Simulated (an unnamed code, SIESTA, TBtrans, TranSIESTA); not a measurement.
## Transport through 5 layers of CaO(001) between Ta(100) leads (relaxed at zero bias, lead layers held)

Aim: how much does the transmission of 5 layers of CaO(001) between Ta(100) leads (relaxed at zero bias, lead layers held) hang on the level of theory, and what does each level cost? The current runs along the third cell vector; the first and last atoms are layers of the leads.

Main program and level: SIESTA 5.4.2, the unnamed code, TranSIESTA 5.4.2 and TBtrans 5.4.2; PBE, numerical atomic orbitals (DZP), PseudoDojo norm-conserving files converted to PSML; other levels are named step by step, in the first sound run; inputs show where later runs differ.

## Step 1: The starting structure

The cell holds 23 atoms: 13 Ta, 5 O and 5 Ca. Its edges and angles: a = 3.320 Å, b = 3.320 Å, c = 34.080 Å, α = 90.0°, β = 90.0°, γ = 90.0°. Regions: left electrode layer, 4 atoms (4 Ta); scattering region, 15 atoms (5 Ta, 5 O and 5 Ca); right electrode layer, 4 atoms (4 Ta). The structure's axis is c.

## Step 2: Relaxing the channel

The cell was put together by a script, and a conductance hangs on how the channel binds, so the channel relaxes first, in a cell of fixed length. The input lists the atoms that are held; the electrode layers are among them, since they must match the electrode run.

RELAX.fdf reads:

```
SystemLabel RELAX
NumberOfAtoms 23
NumberOfSpecies 3
%block ChemicalSpeciesLabel
  1 73 Ta
  2 8 O
  3 20 Ca
%endblock ChemicalSpeciesLabel
LatticeConstant 1.0 Ang
%block LatticeVectors
  3.320000 0.000000 0.000000
  0.000000 3.320000 0.000000
  0.000000 0.000000 34.080000
%endblock LatticeVectors
AtomicCoordinatesFormat Ang
%block AtomicCoordinatesAndAtomicSpecies
  0.000000 0.000000 0.830000 1
  1.660000 1.660000 2.490000 1
  0.000000 0.000000 4.150000 1
  1.660000 1.660000 5.810000 1
  0.000000 0.000000 7.470000 1
  1.660000 1.660000 9.130000 1
  1.660000 1.660000 11.330000 2
  0.000000 0.000000 11.330000 3
  0.000000 0.000000 13.770000 2
  1.660000 1.660000 13.770000 3
  1.660000 1.660000 16.210000 2
  0.000000 0.000000 16.210000 3
  0.000000 0.000000 18.650000 2
  1.660000 1.660000 18.650000 3
  1.660000 1.660000 21.090000 2
  0.000000 0.000000 21.090000 3
  1.660000 1.660000 23.290000 1
  0.000000 0.000000 24.950000 1
  1.660000 1.660000 26.610000 1
  0.000000 0.000000 28.270000 1
  1.660000 1.660000 29.930000 1
  0.000000 0.000000 31.590000 1
  1.660000 1.660000 33.250000 1
%endblock AtomicCoordinatesAndAtomicSpecies
XC.Functional GGA
XC.Authors PBE
PAO.BasisSize DZP
PAO.EnergyShift 0.01 Ry
PAO.SplitNorm 0.15
Mesh.Cutoff 300 Ry
ElectronicTemperature 800 K
Spin non-polarized
MaxSCFIterations 100
SCF.MustConverge false
SCF.DM.Tolerance 0.0002
SCF.H.Tolerance 0.002 eV
SCF.Mixer.Method Pulay
SCF.Mixer.Weight 0.05
SCF.Mixer.History 10
WriteMullikenPop 1
%block kgrid.MonkhorstPack
  8 0 0 0.0
  0 8 0 0.0
  0 0 2 0.0
%endblock kgrid.MonkhorstPack
Diag.ParallelOverK true
MD.TypeOfRun Broyden
MD.Steps 40
MD.MaxForceTol 0.05 eV/Ang
MD.MaxDispl 0.15 Ang
Geometry.Must.Converge false
WriteForces true
WriteMDXmol true
%block Geometry.Constraints
  atom [1 -- 4]
  atom [20 -- 23]
%endblock Geometry.Constraints
```

Command:

```
$ OMP_NUM_THREADS=1 mpirun -n 4 siesta RELAX.fdf > relax.out
```

The program printed:

```text
[set-up: chosen lines alone; mixer, timer, moment and ruler lines and repeats of a warning are left out throughout]
                           *  WELCOME TO SIESTA  *
reinit: Reading from file RELAX.fdf
reinit: System Label: RELAX
Semicore shell(s) with  8 electrons included in the valence for Ta
Semicore shell(s) with  8 electrons included in the valence for Ca
%block PAO.Basis                 # Define Basis set
# WARNING: This information might be incomplete!
Ta                    5                    # Species label, number of l-shells
 n=5   0   1                         # n, l, Nzeta
   2.856
   1.000
 n=6   0   2                         # n, l, Nzeta
   6.776      5.012
   1.000      1.000
 n=5   1   1                         # n, l, Nzeta
   3.407
   1.000
 n=6   1   1                         # n, l, Nzeta
   6.776
   1.000
 n=5   2   2                         # n, l, Nzeta
   6.057      4.231
   1.000      1.000
O                     2                    # Species label, number of l-shells
 n=2   0   2                         # n, l, Nzeta
   3.532      2.299
   1.000      1.000
 n=2   1   2 P   1                   # n, l, Nzeta, Polarization, NzetaPol
   4.300      2.782
   1.000      1.000
Ca                    4                    # Species label, number of l-shells
 n=3   0   1                         # n, l, Nzeta
   3.189
   1.000
 n=4   0   2                         # n, l, Nzeta
   8.412      6.393
   1.000      1.000
 n=3   1   1                         # n, l, Nzeta
   3.626
   1.000
 n=4   1   1                         # n, l, Nzeta
   8.412
   1.000
%endblock PAO.Basis
siesta: System type = bulk
initatomlists: Number of atoms, orbitals, and projectors:     23   357   571
redata: Spin configuration                          = none
redata: Mesh Cutoff                                 =   300.0000 Ry
redata: Max. number of SCF Iter                     =      100
Total number of electrons:   249.000000
siesta: k-grid: Number of k-points = 77
  [ 1 -- 4 ]
  [ 20 -- 23 ]
                        Begin Broyden opt. move =      0
Attempting to read DM from file... Failed...
InitMesh: MESH = 36 x 36 x 360 = 466560
InitMesh: Mesh cutoff (required, used) =   300.000   308.395 Ry
[...]
iscf     Eharris(eV)        E_KS(eV)     FreeEng(eV)     dDmax    Ef(eV) dHmax(eV)
   scf:    1   -30404.810524   -30504.804344   -30505.036901  1.447909 -2.762458 24.115303
   scf:    2   -29294.266734   -30140.496591   -30140.837589  0.880932 -2.784698168.376679
   scf:    3   -30649.164214   -30471.314615   -30471.593832  0.503020 -2.902376 66.163696
   scf:    4   -30538.700013   -30510.585205   -30510.862587  0.084101 -3.124248 36.664965
   scf:    5   -30529.562711   -30520.885887   -30521.160434  0.083245 -3.195217 29.475302
   scf:    6   -30526.000877   -30530.656054   -30530.923915  0.180474 -3.319040 18.145596
   scf:    7   -30523.105755   -30531.825999   -30532.083593  0.135018 -3.423019 18.063320
   scf:    8   -30535.767855   -30538.109008   -30538.387346  0.087321 -3.462303  5.608470
   scf:    9   -30537.822747   -30538.488885   -30538.762620  0.042346 -3.439871  5.067326
   scf:   10   -30493.127856   -30522.695127   -30522.947597  0.119706 -3.298303 31.476036
   scf:   11   -30531.880821   -30538.684249   -30538.975173  0.135575 -3.270823  6.834270
   scf:   12   -30539.461088   -30539.138711   -30539.429652  0.029035 -3.334705  4.647478
[... 198 or more further cycles, with the geometry moves between them ...]
   scf:    5   -30547.564098   -30539.634932   -30539.868792  0.080157 -3.739238  5.573721
   scf:    6   -30539.992516   -30539.952581   -30540.186174  0.012818 -3.738604  4.253935
   scf:    7   -30540.325803   -30540.184696   -30540.418344  0.004269 -3.735062  2.160400
   scf:    8   -30540.259611   -30540.226070   -30540.459936  0.003093 -3.726472  1.611520
   scf:    9   -30540.260285   -30540.244293   -30540.478166  0.001075 -3.722694  1.241778
   scf:   10   -30540.274594   -30540.260838   -30540.494785  0.001522 -3.713688  0.889860
   scf:   11   -30540.269950   -30540.265593   -30540.499551  0.000520 -3.709818  0.743283
   scf:   12   -30540.278891   -30540.273193   -30540.507214  0.001139 -3.701801  0.466669
   scf:   13   -30540.277327   -30540.277496   -30540.511586  0.001563 -3.690043  0.051680
   scf:   14   -30540.277506   -30540.277519   -30540.511618  0.000288 -3.689872  0.011657
   scf:   15   -30540.277516   -30540.277518   -30540.511620  0.000061 -3.689815  0.003069
   scf:   16   -30540.277512   -30540.277516   -30540.511622  0.000085 -3.689746  0.001770
SCF Convergence by DM+H criterion
max |DM_out - DM_in|         :     0.0000846756
max |H_out - H_in|      (eV) :     0.0017701237
SCF cycle converged after 16 iterations
[...]
siesta: E_KS(eV) =           -30540.2775
[...]
Max    0.038274    constrained
[...]
outcoor: Relaxed atomic coordinates (Ang):
[...]
siesta: Final energy (eV):
siesta:  Band Struct. =   -6943.399116
siesta:       Kinetic =    9384.419801
siesta:       Hartree =    7483.230524
siesta:         Edftu =       0.000000
siesta:       Eso     =       0.000000
siesta:    Ext. field =       0.000000
siesta:         Exch. =   -6347.954673
siesta:         Corr. =    -464.476679
siesta:     Bulk bias =       0.000000
siesta:   Exch.-corr. =   -6812.431352
siesta:  Ion-electron =  -26093.671684
siesta:       Ion-ion =  -14501.824805
siesta:       Ekinion =       0.000000
siesta: D3 dispersion =       0.000000
siesta:         Total =  -30540.277516
siesta:         Fermi =      -3.689746
siesta: Atomic forces (eV/Ang):
siesta:      1    0.000000   -0.000000    0.000459
siesta:      2   -0.000000    0.000000    0.184911
siesta:      3   -0.000000    0.000000   -0.359010
siesta:      4    0.000000   -0.000001   -0.137180
siesta:      5   -0.000000    0.000001    0.018786
siesta:      6    0.000000    0.000000    0.022232
siesta:      7   -0.000000   -0.000000    0.021516
siesta:      8    0.000000   -0.000000   -0.002604
siesta:      9   -0.000000    0.000000    0.007360
siesta:     10    0.000000   -0.000000   -0.016814
siesta:     11    0.000001   -0.000001   -0.002231
siesta:     12   -0.000000    0.000000   -0.012689
siesta:     13    0.000000   -0.000000   -0.018624
siesta:     14   -0.000000    0.000000    0.007009
siesta:     15   -0.000000   -0.000001    0.012306
siesta:     16    0.000000   -0.000000    0.030460
siesta:     17   -0.000000    0.000000    0.028231
siesta:     18   -0.000000    0.000000    0.038274
siesta:     19    0.000000   -0.000000    0.023098
siesta:     20   -0.000000   -0.000000    0.350070
siesta:     21    0.000000    0.000000   -0.190493
siesta:     22    0.000000   -0.000000    0.009720
siesta:     23    0.000000   -0.000000   -0.006005
siesta: ----------------------------------------
siesta:    Tot    0.000002   -0.000001    0.008784
[...]
WARNING: BASIS_ENTHALPY and BASIS_HARRIS_ENTHALPY files are deprecated. They will be removed in future releases.
[...]
Mulliken Atomic Populations:
Atom #   charge [q] valence [e]  Species
     1    -0.001391   13.001391  Ta
     2    -0.000020   13.000020  Ta
     3    -0.014002   13.014002  Ta
     4     0.026452   12.973548  Ta
     5    -0.103020   13.103020  Ta
     6     0.006823   12.993177  Ta
     7    -0.893944    6.893944  O
     8     0.931324    9.068676  Ca
     9    -1.026366    7.026366  O
    10     1.072199    8.927801  Ca
    11    -1.031153    7.031153  O
    12     1.033179    8.966821  Ca
    13    -1.027970    7.027970  O
    14     1.073720    8.926280  Ca
    15    -0.895915    6.895915  O
    16     0.931895    9.068105  Ca
    17     0.003724   12.996276  Ta
    18    -0.097577   13.097577  Ta
    19     0.026933   12.973067  Ta
    20    -0.015998   13.015998  Ta
    21     0.000346   12.999654  Ta
    22    -0.001464   13.001464  Ta
    23     0.002224   12.997776  Ta
--------------------
 Total    -0.000000
[...]
Job completed
Job completed
```

Wall time 19 min (4 MPI ranks of Arm Neoverse V1, shared host); peak memory 1.2 GiB.

Relaxation path:

```
step  energy less that of the first step (eV)
   1                                   0.0000
   2                                  -0.3233
   3                                  -0.6477
   4                                  -0.6602
   5                                  -0.6966
   6                                  -0.6935
   7                                  -0.6567
   8                                  -0.7160
   9                                  -0.7808
  10                                  -0.7787
```

The atoms that moved most (Å):

```
atom     dx     dy      dz  length
 Ta6  0.000  0.000  -0.259   0.259
Ta17  0.000  0.000   0.246   0.246
 Ca8  0.000  0.000  -0.181   0.181
Ca16  0.000  0.000   0.167   0.167
  O7  0.000  0.000  -0.126   0.126
 O15  0.000  0.000   0.110   0.110
  O9  0.000  0.000  -0.075   0.075
Ca10  0.000  0.000  -0.071   0.071
```

Numbers from this step:

| Item | Value |
| --- | --- |
| free energy | -30540.5116 eV |
| Fermi energy | -3.690 eV |
| orbitals | 357 |
| largest force component on a free atom | 0.03827 eV/Å |
| geometry steps | 11 |

The path lists 10 of the run's 11 geometries; the energy of the last one is missing from the table. From the first geometry to the last the energy changes by -0.782 eV.

(Continued in part 2 of 5.)

[Logs are printed without paths, hosts, clocks, repeated set-up lines and the standing remarks that a program may print on its own settings, such as how far it seeks lower states.]

[Hosts, paths, dates, database ids (printed as entryN), source tags and the programs' standing remarks are cut or masked in the printed files.]

[The hand estimate by Mott's formula is printed only where it lies within 25 % of the full integral.]
